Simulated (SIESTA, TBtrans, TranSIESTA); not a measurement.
# Green-function transport: BN in line between two Ru chains (relaxed at zero bias, lead layers held), part 2 of 6

Wanted: T(E) and the current-voltage curve of BN in line between two Ru chains (relaxed at zero bias, lead layers held). The current runs along the third cell vector; the first and last atoms are layers of the leads.

SIESTA 5.4.2, TranSIESTA 5.4.2 and TBtrans 5.4.2; PBE, numerical atomic orbitals (DZP), PseudoDojo norm-conserving files converted to PSML; Green functions with half-infinite leads (the session's first sound run).

So far. Step 2 (Relaxation with the leads held): The path lists 6 of the run's 7 geometries; the energy of the last one is missing from the table. From the first geometry to the last the energy changes by -0.702 eV. Step 3 (Bulk run of the lead): SIESTA lists orbital radii in bohr. The longest on the lead's atoms, 7.47 bohr, is 3.96 Å, so two such orbitals overlap up to 7.91 Å; the nearest atoms of layers two apart are 11.25 Å apart.

## (4) Self-consistent junction, 0 V, case first run

This step: PBE, numerical atomic orbitals (DZP), PseudoDojo norm-conserving files converted to PSML; open system by non-equilibrium Green functions (TranSIESTA 5.4.2).

System of this step: BN in line between two Ru chains as built, then relaxed. The cell holds 14 atoms: 12 Ru, 1 B and 1 N. Its edges and angles: a = 9.000 Å, b = 9.000 Å, c = 29.625 Å, α = 90.0°, β = 90.0°, γ = 90.0°. Regions: left electrode layer, 4 atoms (4 Ru); scattering region, 6 atoms (4 Ru, 1 B and 1 N); right electrode layer, 4 atoms (4 Ru). Vacuum lies along a and b. The structure's axis is c.

Now the junction itself. A periodic cycle gives a start, then the density is found from Green functions with open boundaries, summed on a complex contour that starts below the deepest valence shell.

Input file DEV.fdf:

```
SystemLabel DEV
NumberOfAtoms 14
NumberOfSpecies 3
%block ChemicalSpeciesLabel
  1 44 Ru
  2 5 B
  3 7 N
%endblock ChemicalSpeciesLabel
LatticeConstant 1.0 Ang
%block LatticeVectors
  9.000000 0.000000 0.000000
  0.000000 9.000000 0.000000
  0.000000 0.000000 29.625000
%endblock LatticeVectors
AtomicCoordinatesFormat Ang
%block AtomicCoordinatesAndAtomicSpecies
  4.500000 4.500000 1.125000 1
  4.500000 4.500000 3.375000 1
  4.500000 4.500000 5.625000 1
  4.500000 4.500000 7.875000 1
  4.500000 4.500000 10.054979 1
  4.500000 4.500000 12.205525 1
  4.500000 4.500000 14.241594 2
  4.500000 4.500000 15.556855 3
  4.500000 4.500000 17.407377 1
  4.500000 4.500000 19.525904 1
  4.500000 4.500000 21.750000 1
  4.500000 4.500000 24.000000 1
  4.500000 4.500000 26.250000 1
  4.500000 4.500000 28.500000 1
%endblock AtomicCoordinatesAndAtomicSpecies
XC.Functional GGA
XC.Authors PBE
PAO.BasisSize DZP
PAO.EnergyShift 0.01 Ry
PAO.SplitNorm 0.15
Mesh.Cutoff 300 Ry
ElectronicTemperature 300 K
Spin non-polarized
MaxSCFIterations 200
SCF.MustConverge true
SCF.DM.Tolerance 0.002
SCF.H.Tolerance 0.03 eV
TS.SCF.DM.Tolerance 0.0001
TS.SCF.H.Tolerance 2.205e-04 Ry
SCF.Mixer.Method Pulay
SCF.Mixer.Weight 0.1
SCF.Mixer.History 10
WriteMullikenPop 1
%block kgrid.MonkhorstPack
  1 0 0 0.0
  0 1 0 0.0
  0 0 6 0.0
%endblock kgrid.MonkhorstPack
%block TS.Elecs
  Left
  Right
%endblock TS.Elecs
%block TS.Elec.Left
  HS ELEC.TSHS
  DM-init bulk
  chemical-potential Left
  semi-inf-direction -A3
  electrode-position 1
  bulk true
  Eta 0.0001 eV
  Out-of-core true
  tbt.Out-of-core false
%endblock TS.Elec.Left
%block TS.Elec.Right
  HS ELEC.TSHS
  DM-init bulk
  chemical-potential Right
  semi-inf-direction +A3
  electrode-position end -1
  bulk true
  Eta 0.0001 eV
  Out-of-core true
  tbt.Out-of-core false
%endblock TS.Elec.Right
%block TS.ChemPots
  Left
  Right
%endblock TS.ChemPots
%block TS.ChemPot.Left
  mu V/2
  contour.eq
    begin
      C-Left
      T-Left
    end
%endblock TS.ChemPot.Left
%block TS.Contour.C-Left
  part circle
  from -100.0 eV + V/2 to -10 kT + V/2
  points 40
  method g-legendre
%endblock TS.Contour.C-Left
%block TS.Contour.T-Left
  part tail
  from prev to inf
  points 10
  method g-fermi
%endblock TS.Contour.T-Left
%block TS.ChemPot.Right
  mu -V/2
  contour.eq
    begin
      C-Right
      T-Right
    end
%endblock TS.ChemPot.Right
%block TS.Contour.C-Right
  part circle
  from -100.0 eV - V/2 to -10 kT - V/2
  points 40
  method g-legendre
%endblock TS.Contour.C-Right
%block TS.Contour.T-Right
  part tail
  from prev to inf
  points 10
  method g-fermi
%endblock TS.Contour.T-Right
TS.Elecs.Neglect.Principal true
TS.Contours.Eq.Pole 2.5 eV
%block TS.Contours.nEq
  neq
%endblock TS.Contours.nEq
%block TS.Contour.nEq.neq
  part line
  from -|V|/2 - 5 kT to |V|/2 + 5 kT
  delta 0.02 eV
  method mid-rule
%endblock TS.Contour.nEq.neq
SaveElectrostaticPotential true
DM.UseSaveDM true
SolutionMethod transiesta
TS.Voltage 0 eV
TS.SCF.dQ.Converge false
TS.Contours.nEq.Eta 0.005 eV
```

Command:

```sh
$ OMP_NUM_THREADS=1 mpirun -n 4 siesta DEV.fdf > main.scf0.out
```

The program printed:

```text
[set-up: chosen lines alone; mixer, timer, moment and ruler lines and repeats of a warning are left out throughout]
                           *  WELCOME TO SIESTA  *
reinit: Reading from file DEV.fdf
reinit: System Label: DEV
Semicore shell(s) with  8 electrons included in the valence for Ru
# WARNING: This information might be incomplete!
siesta: System type = chain
initatomlists: Number of atoms, orbitals, and projectors:     14   254   232
redata: Spin configuration                          = none
redata: Mesh Cutoff                                 =   300.0000 Ry
redata: Max. number of SCF Iter                     =      200
Total number of electrons:   200.000000
siesta: k-grid: Number of k-points = 4
ts: Voltage                                         =    0.0000 Volts
ts: Electronic temperature                          =  300.000000 K
ts: Solution method                                 =    BTD
ts:           >> Electrodes <<
ts: >> Left
ts:   Semi-infinite direction for electrode         = negative wrt. E3
ts:   Chemical shift                                =    0.000000 eV
ts:   Electronic temperature                        =  300.000000 K
ts:   Bulk H, S in electrode region                 =    T
ts: >> Right
ts:   Semi-infinite direction for electrode         = positive wrt. E3
ts:   Chemical shift                                =    0.000000 eV
ts:   Electronic temperature                        =  300.000000 K
ts:   Bulk H, S in electrode region                 =    T
ts:            >> Residual contour <<
ts:    Number of poles                              =   16
ts:          >> Equilibrium contour <<
 Left principal cell is perfect!
 Right principal cell is perfect!
Attempting to read DM, EDM from TSDE file... Failed...
Attempting to read DM from file... Failed...
transiesta: Initialization run using siesta
InitMesh: MESH = 96 x 96 x 320 = 2949120
InitMesh: Mesh cutoff (required, used) =   300.000   314.456 Ry
[...]
iscf     Eharris(eV)        E_KS(eV)     FreeEng(eV)     dDmax    Ef(eV) dHmax(eV)
   scf:    1   -32935.165875   -33187.368481   -33187.454091  1.206143 -1.908044 40.781368
   scf:    2   -31457.793042   -32713.153142   -32713.186592  1.862769 -2.268497158.436187
   scf:    3   -33187.162041   -33215.574994   -33215.682103  1.560628 -2.773588 45.111246
   scf:    4   -32363.850242   -33036.598175   -33036.657283  1.623227 -2.939354 77.853244
   scf:    5   -32987.119436   -33171.425991   -33171.453677  1.191886 -3.243984 53.822011
   scf:    6   -33255.458435   -33245.852079   -33245.916697  0.537040 -3.570926 37.613769
   scf:    7   -33230.869774   -33268.133373   -33268.269229  0.693460 -3.743330 21.754219
   scf:    8   -33267.001664   -33272.472443   -33272.592355  0.264428 -3.835944 25.822916
   scf:    9   -33230.378441   -33270.665910   -33270.780107  0.445636 -4.022607 27.462717
   scf:   10   -33099.627753   -33216.878980   -33216.994946  1.006676 -4.402489 61.652117
   scf:   11   -33291.275013   -33258.610358   -33258.728421  0.398383 -4.398628 42.056488
   scf:   12   -33211.817088   -33281.841217   -33281.966348  1.032918 -4.380751 21.018367
   scf:   13   -33271.502322   -33286.662806   -33286.786226  0.297704 -4.471347 12.576969
   scf:   14   -33296.327924   -33294.564081   -33294.694379  0.198551 -4.417182  6.416229
   scf:   15   -33295.783638   -33295.464261   -33295.597111  0.064380 -4.445564  5.695308
   scf:   16   -33296.085448   -33295.975732   -33296.109971  0.073053 -4.478250  5.237850
   scf:   17   -33296.837293   -33296.466803   -33296.603287  0.029010 -4.472673  3.553412
   scf:   18   -33295.967253   -33296.243352   -33296.379325  0.018164 -4.483323  4.249898
   scf:   19   -33296.895992   -33296.637238   -33296.774144  0.030365 -4.472111  2.533024
   scf:   20   -33296.847080   -33296.803576   -33296.941108  0.025830 -4.464085  1.163671
   scf:   21   -33296.819487   -33296.832117   -33296.971090  0.017634 -4.463178  0.609165
   scf:   22   -33296.832779   -33296.842971   -33296.981353  0.009721 -4.465488  0.445889
   scf:   23   -33296.847424   -33296.851051   -33296.989824  0.010994 -4.462919  0.285813
   scf:   24   -33296.852532   -33296.853373   -33296.992074  0.006527 -4.458869  0.264416
[... further lines left out ...]
ts-q:    71.503    63.093     0.761    63.093     0.828  0.185E+00
ts-scf:    5   -42125.070510   -42125.645908   -42125.645908  0.079803 -4.429842  1.495376
ts-q:    71.324    63.093     0.752    63.093     0.822 -0.952E-02
ts-scf:    6   -42122.258379   -42124.000768   -42124.000768  0.024748 -4.429842  0.323845
ts-q:    71.339    63.093     0.757    63.093     0.823  0.113E-01
ts-scf:    7   -42124.463670   -42124.234368   -42124.234368  0.007227 -4.429842  0.174496
ts-q:    71.425    63.093     0.787    63.093     0.829  0.134E+00
ts-scf:    8   -42127.259564   -42125.785947   -42125.785947  0.022810 -4.429842  1.313863
ts-q:    71.179    63.093     0.791    63.093     0.831 -0.106E+00
ts-scf:    9   -42123.611705   -42124.854242   -42124.854242  0.043687 -4.429842  1.908629
ts-q:    71.203    63.093     0.792    63.093     0.829 -0.830E-01
ts-scf:   10   -42125.127993   -42125.000549   -42125.000549  0.012874 -4.429842  1.146745
ts-q:    71.294    63.093     0.796    63.093     0.831  0.142E-01
ts-scf:   11   -42126.378928   -42125.701827   -42125.701827  0.011381 -4.429842  0.259557
ts-q:    71.328    63.093     0.793    63.093     0.829  0.434E-01
ts-scf:   12   -42125.589788   -42125.658757   -42125.658757  0.014331 -4.429842  0.572049
ts-q:    71.302    63.093     0.794    63.093     0.830  0.192E-01
ts-scf:   13   -42125.513859   -42125.591588   -42125.591588  0.009019 -4.429842  0.069239
ts-q:    71.299    63.093     0.794    63.093     0.830  0.156E-01
ts-scf:   14   -42125.478825   -42125.535258   -42125.535258  0.001087 -4.429842  0.012798
ts-q:    71.299    63.093     0.794    63.093     0.830  0.148E-01
ts-scf:   15   -42125.487307   -42125.511286   -42125.511286  0.000409 -4.429842  0.005655
ts-q:    71.299    63.093     0.794    63.093     0.830  0.150E-01
ts-scf:   16   -42125.513202   -42125.512244   -42125.512244  0.000048 -4.429842  0.002609
SCF Convergence by DM+H criterion
max |DM_out - DM_in|         :     0.0000484538
max |H_out - H_in|      (eV) :     0.0026089184
     Q(TS) - Q(dev)          :     0.0150389322
SCF cycle converged after 16 iterations
[...]
siesta: E_KS(eV) =           -33297.2659
[...]
Max    5.488659    constrained
[...]
Max    5.488659    constrained
[...]
transiesta: Charge distribution, target =    200.00000
Total charge                  [Q]  :    200.01504
Device                        [D]  :     71.29875
Left                          [E1] :    63.09309
Left                 / device [C1] :     0.79367
Right                         [E2] :    63.09309
Right                / device [C2] :     0.82953
Other                         [O]  :      0.90691
Excess charge                [dQ]  :  1.50389E-02
[...]
siesta: Final energy (eV):
siesta:  Band Struct. =   -5891.601838
siesta:       Kinetic =   11002.085991
siesta:       Hartree =   26467.969372
siesta:         Edftu =       0.000000
siesta:       Eso     =       0.000000
siesta:    Ext. field =       0.000000
siesta:         Exch. =   -5322.022169
siesta:         Corr. =    -338.046941
siesta:     Bulk bias =       0.000000
siesta:   Exch.-corr. =   -5660.069110
siesta:  Ion-electron =  -65162.896827
siesta:       Ion-ion =      55.644697
siesta:       Ekinion =       0.000000
siesta: D3 dispersion =       0.000000
siesta:         Total =  -33297.265877
ts:         E-dN  =       0.000000
ts:     Band Stru =   -2047.008746
ts:       Kinetic =    3833.239383
ts:      Ion-elec =  -66822.296587
ts:         Total =  -42125.512244
siesta:         Fermi =      -4.429842
siesta: Atomic forces (eV/Ang):
siesta:      1    0.000000    0.000000   -0.015541
siesta:      2   -0.000000    0.000000   -0.021788
siesta:      3   -0.000000    0.000000    0.078306
siesta:      4   -0.000000   -0.000000    4.317979
siesta:      5   -0.000000   -0.000000   -5.488659
siesta:      6    0.000000    0.000000   -0.004061
siesta:      7    0.000000   -0.000000    0.023827
siesta:      8   -0.000000    0.000000   -0.120838
siesta:      9   -0.000000    0.000000    0.212961
siesta:     10    0.000000    0.000000    2.604470
siesta:     11    0.000000   -0.000000   -1.777011
siesta:     12    0.000000    0.000000    0.199622
siesta:     13    0.000000   -0.000000   -0.000592
siesta:     14   -0.000000    0.000000    0.001895
siesta: ----------------------------------------
siesta:    Tot    0.000000    0.000000    0.010571
[...]
WARNING: BASIS_ENTHALPY and BASIS_HARRIS_ENTHALPY files are deprecated. They will be removed in future releases.
[...]
Mulliken Atomic Populations:
Atom #   charge [q] valence [e]  Species
     1     0.000000   16.000000  Ru
     2     0.000018   15.999982  Ru
     3    -0.000097   16.000097  Ru
     4     0.056699   15.943301  Ru
     5    -0.106737   16.106737  Ru
     6     0.018244   15.981756  Ru
     7    -0.309826    3.309826  B
     8     0.108961    4.891039  N
     9     0.270134   15.729866  Ru
    10    -0.091125   16.091125  Ru
    11     0.037127   15.962873  Ru
    12     0.001559   15.998441  Ru
    13     0.000005   15.999995  Ru
    14    -0.000000   16.000000  Ru
--------------------
 Total    -0.015039
[...]
dhscf: Vacuum level (max, mean) =    0.373157    0.109537 eV
[...]
Job completed
Job completed
```

Wall time 52 s (4 MPI ranks of Arm Neoverse V1, shared host); peak memory 1.2 GiB.

This step gave:

| Item | Value |
| --- | --- |
| orbitals | 254 |
| excess charge of the open region | 0.015 e |

The open region is not held to a fixed charge; it ends 0.015 electron over neutrality, which is small.

## (5) T(E) at 0 V, case first run

This step: PBE, numerical atomic orbitals (DZP), PseudoDojo norm-conserving files converted to PSML; open system by non-equilibrium Green functions (TBtrans 5.4.2).

With the Hamiltonian fixed, the transmission follows on an energy grid along the real axis; no further self-consistency is needed.

Input file TBT.fdf:

```
TS.Voltage 0 eV
%block TBT.k
  1 0 0 0.0
  0 1 0 0.0
  0 0 1 0.0
%endblock TBT.k
%block TBT.Contour.line
  from -2.0125 eV to 2.0125 eV
  delta 0.025 eV
  method mid-rule
%endblock TBT.Contour.line
TBT.T.Bulk true
TBT.DOS.Gf true
TBT.T.Eig 3
TBT.Elecs.Eta 0.0001 eV
TBT.DOS.A true
TBT.Current.Orb true
%include DEV.fdf
```

Command:

```sh
$ OMP_NUM_THREADS=1 mpirun -n 4 tbtrans TBT.fdf > main.tbt0.out
```

The program printed:

```text
[set-up: chosen lines alone; mixer, timer, moment and ruler lines and repeats of a warning are left out throughout]
                           *  WELCOME TO TBtrans  *
reinit: Reading from file TBT.fdf
reinit: System Label: DEV
tbt: Number of transport k-points = 1
tbt: Electronic temperature (reference)             =  300.0000 K
tbt: No applied bias
tbt:           >> Electrodes <<
tbt: >> Left
tbt:   Chemical shift                               =    0.000000 eV
tbt:   Electronic temperature                       =  300.000000 K
tbt:   Electrode self-energy imaginary Eta          =  0.1000E-03 eV
tbt: >> Right
tbt:   Chemical shift                               =    0.000000 eV
tbt:   Electronic temperature                       =  300.000000 K
tbt:   Electrode self-energy imaginary Eta          =  0.1000E-03 eV
ts:              >> TBtrans contour <<
 Left principal cell is perfect!
 Right principal cell is perfect!
Region (6): [A]-device
  [ 5 -- 10 ]
  [ 1 -- 4 ]
  [ 5 -- 7 ]
  [ 11 -- 14 ]
  [ 7 -- 10 ]
Region (2): [TRI] device region
tbt: [memory] sum of electrode and sparse: 1.229 MB
tbt: Estimated file size of DEV.TBT.nc: 5.006 MB
[...]
Currents (ensure entire Fermi function window):
Left -> Right, V [V] / I [A]:  0.00000     V /  0.00000     A
Left -> Right, V [V] / P [W]:  0.00000     V /  0.00000     W
```

Elapsed: 2.8 s, on 4 MPI ranks; peak memory 0.18 GiB.

Numbers from this step:

```yaml
transmission_at_the_fermi_level: 0.9059
open_channels_of_the_lead: 5.996
conductance: 0.9060 G₀
thermopower: -0.9706 μV/K
```

One spin. Table of transmission by energy, zero at the Fermi level:

```tsv
energy (eV)	transmission
-2.000	0.970
-1.900	0.937
-1.800	0.908
-1.700	0.881
-1.600	0.855
-1.500	0.828
-1.400	0.791
-1.300	0.747
-1.200	0.763
-1.100	0.778
-1.000	0.791
-0.900	0.804
-0.800	0.817
-0.700	0.828
-0.600	0.840
-0.500	0.851
-0.400	0.861
-0.300	0.872
-0.200	0.883
-0.100	0.894
0.000	0.906
0.100	0.918
0.200	0.931
0.300	0.946
0.400	0.963
0.500	0.982
0.600	1.00
0.700	1.03
0.800	1.06
0.900	1.09
1.000	1.12
1.100	1.16
1.200	1.21
1.300	1.25
1.400	1.30
1.500	1.36
1.575	1.42
1.600	1.37
1.700	1.39
1.800	1.42
1.875	1.42
1.900	1.42
2.000	1.39
```

Mulliken DOS an atom, one spin over height of the atomic layer and energy from the Fermi level.

Ten even steps from '_' (0.09 states/eV) to '@' (3.03 states/eV), each cell a mean:
```
________....
__________..
--..____..::
--..____::--
::..____..::
::..____..::
....____....
....____....
....____..__
::::____::..
@@@@____%%@@
--@@____%%==
..##____**..
..++____++__
::==____==..
----____--::
==--____----
::::____::--
....____....
__..________
__..________
__________..
```
Columns: height of the atomic layer (Å) from 10.1 to 19.5 (not evenly spaced); rows upwards: energy from the Fermi level (eV) from -2 to 2.

One spin. The open channels of the lead by energy, zero at the Fermi level:

energy (eV), open channels of the lead and a bar from the least value:
```
   -2.000       3.00 
   -1.900       3.00 
   -1.800       3.00 
   -1.700       3.00 
   -1.600       3.00 
   -1.500       3.00 
   -1.400       3.00 
   -1.300       4.00 ##########
   -1.200       4.00 ##########
   -1.100       5.99 ##############################
   -1.000       6.00 ##############################
   -0.900       6.00 ##############################
   -0.800       6.00 ##############################
   -0.700       6.00 ##############################
   -0.600       6.00 ##############################
   -0.500       6.00 ##############################
   -0.400       6.00 ##############################
   -0.300       6.00 ##############################
   -0.200       6.00 ##############################
   -0.100       6.00 ##############################
    0.000       6.00 ##############################
    0.100       5.99 ##############################
    0.200       5.99 ##############################
    0.300       4.00 ##########
    0.400       4.00 ##########
    0.500       4.00 ##########
    0.600       4.00 ##########
    0.700       4.00 ##########
    0.800       4.00 ##########
    0.900       4.00 ##########
    1.000       4.00 ##########
    1.100       4.00 ##########
    1.200       4.00 ##########
    1.300       4.00 ##########
    1.400       4.00 ##########
    1.500       4.00 ##########
    1.600       3.00 
    1.700       3.00 
    1.800       3.00 
    1.900       3.00 
    2.000       3.00
```

One spin; device region. Table of density of states, device by energy, zero at the Fermi level; read off at these points:

```tsv
energy (eV)	density of states, device (states/eV)
-2.00	1.79
-1.90	1.74
-1.80	1.71
-1.70	1.70
-1.60	1.72
-1.50	1.79
-1.40	1.97
-1.30	2.68
-1.20	2.69
-1.12	5.32
-1.10	5.28
-1.00	4.90
-0.90	4.57
-0.80	4.32
-0.70	4.16
-0.60	4.13
-0.50	4.26
-0.40	4.66
-0.30	5.44
-0.20	6.75
-0.10	8.54
0.00	10.5
0.10	11.7
0.12	11.7
0.20	8.75
0.30	2.14
0.40	2.19
0.50	2.26
0.60	2.33
0.70	2.42
0.80	2.52
0.90	2.64
1.00	2.78
1.10	2.94
1.20	3.14
1.30	3.40
1.40	3.76
1.50	4.34
1.58	4.51
1.60	1.91
1.70	1.76
1.80	1.77
1.90	1.83
2.00	1.98
```

Eigenchannel transmission against energy, zero at the Fermi level:

```tsv
energy (eV)	channel 1 = channel 2	channel 3
-2.000	0.355	0.260
-1.900	0.346	0.245
-1.800	0.340	0.228
-1.700	0.335	0.210
-1.600	0.333	0.190
-1.500	0.332	0.164
-1.400	0.332	0.126
-1.300	0.334	0.0794
-1.200	0.336	0.0914
-1.100	0.339	0.101
-1.000	0.342	0.108
-0.900	0.345	0.114
-0.800	0.349	0.118
-0.700	0.353	0.122
-0.600	0.357	0.125
-0.500	0.362	0.127
-0.400	0.366	0.128
-0.300	0.371	0.129
-0.200	0.377	0.129
-0.100	0.383	0.128
0.000	0.389	0.127
0.100	0.396	0.125
0.200	0.404	0.122
0.300	0.414	0.119
0.400	0.424	0.115
0.500	0.435	0.111
0.600	0.448	0.107
0.700	0.463	0.103
0.800	0.479	0.0995
0.900	0.496	0.0960
1.000	0.516	0.0929
1.100	0.537	0.0904
1.200	0.559	0.0888
1.300	0.583	0.0886
1.400	0.606	0.0911
1.500	0.630	0.101
1.600	0.653	0.0616
1.700	0.672	0.0464
1.800	0.687	0.0415
1.900	0.692	0.0387
2.000	0.675	0.0368
```

The conductance is 0.906 G0. The largest eigenchannels at the Fermi level pass 0.39, 0.39 and 0.13. By hand: With G0 = 2e²/h = 77.48 µS, G = 0.906 × 77.48 µS = 70.2 µS, a resistance of 14.2 kΩ. Mott's formula S = −(π²k²T/3e) d ln T/dE has the factor 7.33 µV/K × eV at 300 K; T(−0.05 eV) = 0.9000 and T(+0.05 eV) = 0.9120 give a slope of 0.132 per eV and S ≈ -0.969 µV/K, against -0.971 from the full integral. The shot noise follows from the channels: F = ΣT(1 − T)/ΣT = 0.586 / 0.905 = 0.65.

(Continued in part 3 of 6.)

[Logs are printed without paths, hosts, clocks, repeated set-up lines and the standing remarks that a program may print on its own settings, such as how far it seeks lower states.]

[Hosts, paths, dates, database ids (printed as entryN), source tags and the programs' standing remarks are cut or masked in the printed files.]

[The hand estimate by Mott's formula is printed only where it lies within 25 % of the full integral.]
